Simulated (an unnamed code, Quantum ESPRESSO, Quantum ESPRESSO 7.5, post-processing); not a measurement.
## Ballistic transmission: 3 layers of LiF(001) between Al(100) leads

Wanted: the transmission near the Fermi level and the conductance of this junction: 3 layers of LiF(001) between Al(100) leads.

Method: plane-wave DFT, LDA, GBRV ultrasoft pseudopotentials (cross-check by the unnamed code with PAW datasets), in Quantum ESPRESSO 7.5.

This is a report of a sequence of runs, with most program output left out.

## Step 1: Set-up

The cell holds 19 atoms: 13 Al, 3 F and 3 Li. Its edges and angles: a = 2.857 Å, b = 2.857 Å, c = 32.840 Å, α = 90.0°, β = 90.0°, γ = 90.0°. It derives from LiF. Regions: left lead, 6 atoms (6 Al); channel, 7 atoms (3 F, 3 Li and 1 Al); right lead, 6 atoms (6 Al). The structure is stacked along c, and the current runs across the ab planes.

This run has no spin polarisation although its electron count is odd. A spin-polarised state was not tried and may lie lower.

## Step 2: Self-consistent run

One periodic cell holds a stretch of lead, the junction and more lead; the atoms stay as built.

Contents of scf.in:

```
&control
  prefix = 'scf'
  outdir = './out'
  pseudo_dir = './pseudo'
  calculation = 'scf'
  tprnfor = .true.
/
&system
  ibrav = 0
  nat = 19
  ntyp = 3
  ecutwfc = 40
  ecutrho = 200
  occupations = 'smearing'
  smearing = 'mv'
  degauss = 0.01
/
&electrons
  conv_thr = 1e-07
  mixing_beta = 0.25
  electron_maxstep = 120
  mixing_mode = 'local-TF'
/
ATOMIC_SPECIES
  Al  26.9815  al_lda_v1.uspp.F.UPF
  F   18.9984  f_lda_v1.4.uspp.F.UPF
  Li  6.9400  li_lda_v1.4.uspp.F.UPF
CELL_PARAMETERS angstrom
  2.85671139599365 0.00000000000000 0.00000000000000
  0.00000000000000 2.85671139599365 0.00000000000000
  0.00000000000000 0.00000000000000 32.84000000000000
ATOMIC_POSITIONS crystal
  Al  0.000000000000 0.000000000000 0.000000000000
  Al  0.500000000000 0.500000000000 0.061510353228
  Al  0.000000000000 0.000000000000 0.123020706456
  Al  0.500000000000 0.500000000000 0.184531059683
  Al  0.000000000000 0.000000000000 0.246041412911
  Al  0.500000000000 0.500000000000 0.307551766139
  F   0.500000000000 0.500000000000 0.377588306943
  Li  0.000000000000 0.000000000000 0.377588306943
  F   0.000000000000 0.000000000000 0.438489646772
  Li  0.500000000000 0.500000000000 0.438489646772
  F   0.500000000000 0.500000000000 0.499390986602
  Li  0.000000000000 0.000000000000 0.499390986602
  Al  0.500000000000 0.500000000000 0.569427527406
  Al  0.000000000000 0.000000000000 0.630937880633
  Al  0.500000000000 0.500000000000 0.692448233861
  Al  0.000000000000 0.000000000000 0.753958587089
  Al  0.500000000000 0.500000000000 0.815468940317
  Al  0.000000000000 0.000000000000 0.876979293544
  Al  0.500000000000 0.500000000000 0.938489646772
K_POINTS automatic
  8 8 1 0 0 0
```

The run is started by

```
$ OMP_NUM_THREADS=1 mpirun -n 2 pw.x -nk 2 -in scf.in > scf.out
```

Read from the output:

```
free energy  : -3750.5826 eV
Fermi energy : 7.284 eV
```

The run needed 37 iterations to bring the estimated error under 1e-07 Ry; the largest force on any atom, held or free, is 0.68 eV/Å.

## Step 3: The open system

prefixt takes both regions from one run: the lead from 0 to bdl, the scattering region from bdl to bds (units of alat). ikind = 1 puts the same lead on both sides. The program's T_tot counts both spins in a run without spin; the tables below give T per spin.

Contents of cond.in:

```
&inputcond
  outdir = './out'
  prefixt = 'scf'
  tran_file = 'cond.dat'
  bdl = 2.8284271247
  bds = 11.4957359872
  ikind = 1
  ewind = 4.0
  epsproj = 1e-05
  nz1 = 7
  energy0 = 0.4
  denergy = -0.4
/
15
  0.00000000 0.00000000 0.01562500
  0.00000000 0.12500000 0.06250000
  0.00000000 0.25000000 0.06250000
  0.00000000 0.37500000 0.06250000
  0.00000000 0.50000000 0.03125000
  0.12500000 0.12500000 0.06250000
  0.12500000 0.25000000 0.12500000
  0.12500000 0.37500000 0.12500000
  0.12500000 0.50000000 0.06250000
  0.25000000 0.25000000 0.06250000
  0.25000000 0.37500000 0.12500000
  0.25000000 0.50000000 0.06250000
  0.37500000 0.37500000 0.06250000
  0.37500000 0.50000000 0.06250000
  0.50000000 0.50000000 0.01562500
3
```

The run is started by

```
$ OMP_NUM_THREADS=1 mpirun -n 2 pwcond.x -in cond.in > cond.out
```

Read from the output:

```
lead channels at the Fermi level, one spin : 1.703
transmission at the Fermi level, one spin  : 1.64e-4
conductance                                : 1.64e-4 G₀
```

Per spin; mean over the k mesh across the current. Table of open channels, zone mean by energy, zero at the Fermi level:

| energy (eV) | open channels, zone mean |
| --- | --- |
| -0.400 | 1.58 |
| 0.000 | 1.70 |
| 0.400 | 1.86 |

Per spin; mean over the k mesh across the current. The transmission, zone mean by energy, zero at the Fermi level:

| energy (eV) | transmission, zone mean |
| --- | --- |
| -0.400 | 1.7e-4 |
| 0.000 | 1.6e-4 |
| 0.400 | 2.1e-4 |

At 0.000 eV; k in fractions of b1, b2. Transmission by k point:

| k1 | k2 | weight | t | channels |
| --- | --- | --- | --- | --- |
| 0 | 0 | 0.01562 | 3.72e-4 | 1 |
| 0 | 0.125 | 0.0625 | 4.32e-5 | 1 |
| 0 | 0.25 | 0.0625 | 1.12e-4 | 2 |
| 0 | 0.375 | 0.0625 | 4.49e-5 | 1 |
| 0 | 0.5 | 0.03125 | 0.001718 | 2 |
| 0.125 | 0.125 | 0.0625 | 1.15e-6 | 1 |
| 0.125 | 0.25 | 0.125 | 4.53e-5 | 2 |
| 0.125 | 0.375 | 0.125 | 5.28e-5 | 1 |
| 0.125 | 0.5 | 0.0625 | 8.70e-4 | 2 |
| 0.25 | 0.25 | 0.0625 | 5.00e-8 | 1 |
| 0.25 | 0.375 | 0.125 | 1.10e-4 | 2 |
| 0.25 | 0.5 | 0.0625 | 1.27e-4 | 2 |
| 0.375 | 0.375 | 0.0625 | 4.53e-5 | 3 |
| 0.375 | 0.5 | 0.0625 | 8.60e-6 | 2 |
| 0.5 | 0.5 | 0.01562 | 1.34e-5 | 4 |

At no point does T exceed the number of channels.

## Step 4: Transmission with pwcond.x, with nz1 = 3

How much does a setting matter? One run is repeated with a change.

cond.w.in, as its differences from the input of step 3:

```diff
@@ -3,3 +3,3 @@
   prefixt = 'scf'
-  tran_file = 'cond.dat'
+  tran_file = 'cond.w.dat'
   bdl = 2.8284271247
@@ -9,3 +9,3 @@
   epsproj = 1e-05
-  nz1 = 7
+  nz1 = 3
   energy0 = 0.4
```

The run is started by

```
$ OMP_NUM_THREADS=1 mpirun -n 2 pwcond.x -in cond.w.in > cond.w.out
```

The changed values were drawn from a wide range, not chosen for quality; the comparison shows what they did here together.

Beside the run it was changed from:

| quantity | this run | unchanged run | difference |
| --- | --- | --- | --- |
| transmission at the Fermi level, one spin | 1.67e-4 | 1.64e-4 | 2.6e-6 |
| lead channels at the Fermi level, one spin | 1.703 | 1.703 | 0 |

Over all energies T moves by up to 3.0e-6, at 0.4 eV.

The physical values in this table move by up to 1.6 %.

## Step 5: The same in the unnamed code

As a check, the same structure is run in the unnamed code.

Level of this step: plane-wave DFT, LDA, unnamed-code PAW (unnamed code).

Contents of input.yaml:

```yaml
crystal:
  lattice:
    - [2.856711396, 0.0, 0.0]
    - [0.0, 2.856711396, 0.0]
    - [0.0, 0.0, 32.84]
  atoms:
    - { symbol: Al, position: [0.0, 0.0, 0.0] }
    - { symbol: Al, position: [0.5, 0.5, 0.0615103532] }
    - { symbol: Al, position: [0.0, 0.0, 0.1230207065] }
    - { symbol: Al, position: [0.5, 0.5, 0.1845310597] }
    - { symbol: Al, position: [0.0, 0.0, 0.2460414129] }
    - { symbol: Al, position: [0.5, 0.5, 0.3075517661] }
    - { symbol: F, position: [0.5, 0.5, 0.3775883069] }
    - { symbol: Li, position: [0.0, 0.0, 0.3775883069] }
    - { symbol: F, position: [0.0, 0.0, 0.4384896468] }
    - { symbol: Li, position: [0.5, 0.5, 0.4384896468] }
    - { symbol: F, position: [0.5, 0.5, 0.4993909866] }
    - { symbol: Li, position: [0.0, 0.0, 0.4993909866] }
    - { symbol: Al, position: [0.5, 0.5, 0.5694275274] }
    - { symbol: Al, position: [0.0, 0.0, 0.6309378806] }
    - { symbol: Al, position: [0.5, 0.5, 0.6924482339] }
    - { symbol: Al, position: [0.0, 0.0, 0.7539585871] }
    - { symbol: Al, position: [0.5, 0.5, 0.8154689403] }
    - { symbol: Al, position: [0.0, 0.0, 0.8769792935] }
    - { symbol: Al, position: [0.5, 0.5, 0.9384896468] }
kpoints:
  mp_grid: { grid: [8, 8, 1] }
hamiltonian:
  xc: lda
scf:
  occupations: { method: fermi_dirac, width: 0.1 }
  convergence: { dr2_threshold: 1.0e-08 }
output:
  transmission: { leads: [[0, 2]], e_range: [-0.4, 0.4], de: 0.4, kmesh: [8, 8] }
  write_potential: true
  write_density: true
  volumetric_format: npy
  elf: true
```

The run is started by

```
$ dft run input.yaml --threads 2 --pin off --max-ram 4096MiB --backend cpu --events-out ev --progress --plain --runs-dir out
```

Elapsed: 47 s, on 2 threads; peak memory 0.56 GiB.

Read from the output:

```
free energy                                  : -9661.7783 eV
energy at zero smearing                      : -9661.6913 eV
smearing term TS                             : 0.1741 eV
Fermi energy                                 : 7.370 eV
symmetry operations                          : 16
transmission at the Fermi level, one spin    : 1.68e-4
step of the lead's Hamiltonian over a period : 23.3 meV
```

Per spin; mean over the k mesh across the current. Transmission, zone mean against energy, zero at the Fermi level:

| energy (eV) | transmission, zone mean |
| --- | --- |
| -0.400 | 1.7e-4 |
| 0.000 | 1.7e-4 |
| 0.400 | 2.1e-4 |

Per spin; mean over the k mesh across the current. The open channels, zone mean by energy, zero at the Fermi level:

| energy (eV) | open channels, zone mean |
| --- | --- |
| -0.400 | 1.70 |
| 0.000 | 1.70 |
| 0.400 | 1.86 |

Electrostatic potential energy in the ca plane at fractional y = 0.500, with atoms of Al and F and Li within 0.2 Å of it. With pseudopotentials it is smooth inside the atoms' cores, unlike the true potential.

Ten even steps from '0' (-30 eV) to '9' (9 eV), each cell a mean:
```
99999998899999999988899999999999999999999988
99999975568999999765689998899988899988998755
99999855556999998555468941289743689512797555
99999747855899997468658810059610388100496478
99999746756999998567558820069621488200697467
99999865557999998655579974699866799855998645
99999987789999999877789999999999999999999877
99999999999999999999999999999999999999999999
```
Columns run along c (16.0 Å, from fractional 0.10 to 0.59 of the cell; values clipped at the 3rd and 97th percentile), rows up along a (2.9 Å). Atoms in or near the plane, at fractional coordinates: Al at (0.18, 0.50), Al at (0.31, 0.50), F at (0.38, 0.50), Li at (0.44, 0.50), F at (0.50, 0.50), Al at (0.57, 0.50).

Valence density in the ca plane at fractional y = 0.500, with atoms of Al and F and Li within 0.2 Å of it. It is the smooth field of the valence electrons, not physical close to the nuclei.

Values in units of 1e0 e/Å³, 5 rows by 16 columns, each cell a mean:
```
0.2 0.2 0.2 0.2 0.2 0.2 0.2 0.2 0.1 0.2 0.1 0.1 0.1 0.2 0.1 0.2
0.2 0.2 0.2 0.2 0.2 0.2 0.2 0.1 0.6 3.1 0.2 1.1 0.5 3.2 0.3 0.1
0.1 0.1 0.1 0.1 0.1 0.1 0.1 0.1 1.2 7.6 0.5 4.0 1.0 7.7 0.4 0.1
0.2 0.2 0.2 0.2 0.2 0.2 0.2 0.2 0.3 1.3 0.1 0.3 0.3 1.4 0.2 0.2
0.2 0.2 0.2 0.2 0.2 0.2 0.2 0.2 0.1 0.1 0.1 0.1 0.1 0.1 0.1 0.2
```
Columns run along c (16.0 Å, from fractional 0.10 to 0.59 of the cell), rows up along a (2.9 Å). Atoms in or near the plane, at fractional coordinates: Al at (0.18, 0.50), Al at (0.31, 0.50), F at (0.38, 0.50), Li at (0.44, 0.50), F at (0.50, 0.50), Al at (0.57, 0.50).

The unnamed code finds T = 1.7e-4 against pwcond's 1.6e-4.

## Step 6: All levels side by side

All levels:

| step | T at the Fermi level (per spin) | conductance (G0) | r.m.s. T(E) from the first | CPU time of the step (s) | peak memory (GiB) |
| --- | --- | --- | --- | --- | --- |
| unnamed code | 1.68e-4 | - | 0 | 68.85 | 0.559 |
| pwcond | 1.64e-4 | 1.64e-4 | 4.10e-6 | - | - |
| pwcond, changed setting | 1.67e-4 | 1.67e-4 | 5.42e-6 | - | - |

Per spin; mean over the k mesh across the current. Table of transmission, zone mean by energy, zero at the Fermi level:

| energy (eV) | unnamed code | pwcond | pwcond, changed setting |
| --- | --- | --- | --- |
| -0.400 | 1.7e-4 | 1.7e-4 | 1.8e-4 |
| 0.000 | 1.7e-4 | 1.6e-4 | 1.7e-4 |
| 0.400 | 2.1e-4 | 2.1e-4 | 2.1e-4 |

## Step 7: By hand

The Landauer sum over the mesh, Σ w T = 0.0625 × 0.00087 + 0.0312 × 0.00172 + 0.1250 × 0.00011 + … = 1.64e-4.

G = 0.000164 × 77.48 µS = 0.0127 µS a cell. Times the area of 8.161 Å², the resistance-area product is A/G = 6418 fΩ m², the leads' contact resistance included.

Free electrons at 3 an atom (4 atoms in 65.9 Å³) have k_F = 1.753 1/Å and offer A k_F²/4π = 2.00 channels per spin; the lead has 1.70 on this mesh.

## Step 8: What came out

| Quantity | Value |
| --- | --- |
| conductance from T at the Fermi level, a cell (G₀ = 2e²/h) | 1.6e-4 G₀ |
| conductance per area | 0.156 S/μm² |
| lead channels per spin | 1.70 |
| the same conductance by the unnamed code | 1.7e-4 G₀ |

What this shows: The junction conducts 1.6e-4 G₀ a cell at the Fermi level (LDA, GBRV ultrasoft). At the Fermi level the junction passes 0.0096 % of what the leads offer, the tunnelling regime. At the Fermi level pwcond and the unnamed code differ by 2.0 %, a close match. Points with over 2.5 times the mean carry 66 % of T, so the mean leans on few points, and the mesh was not tested. Over -0.4 to 0.4 eV, T lies between 1.6e-4 and 2.1e-4 per spin. The geometry is as built, not relaxed, and the leads are short. A semilocal barrier gap is too small, so real barriers mostly pass less.

[Logs are printed without paths, hosts, clocks, repeated set-up lines and the standing remarks that a program may print on its own settings, such as how far it seeks lower states.]

[Hosts, paths, dates, database ids (printed as entryN), source tags and the programs' standing remarks are cut or masked in the printed files.]

[Maps of the electrostatic potential energy from the unnamed code leave out the sawtooth potential of an applied field or a dipole correction, so their vacuum need not be flat; planar profiles and work functions include it.]
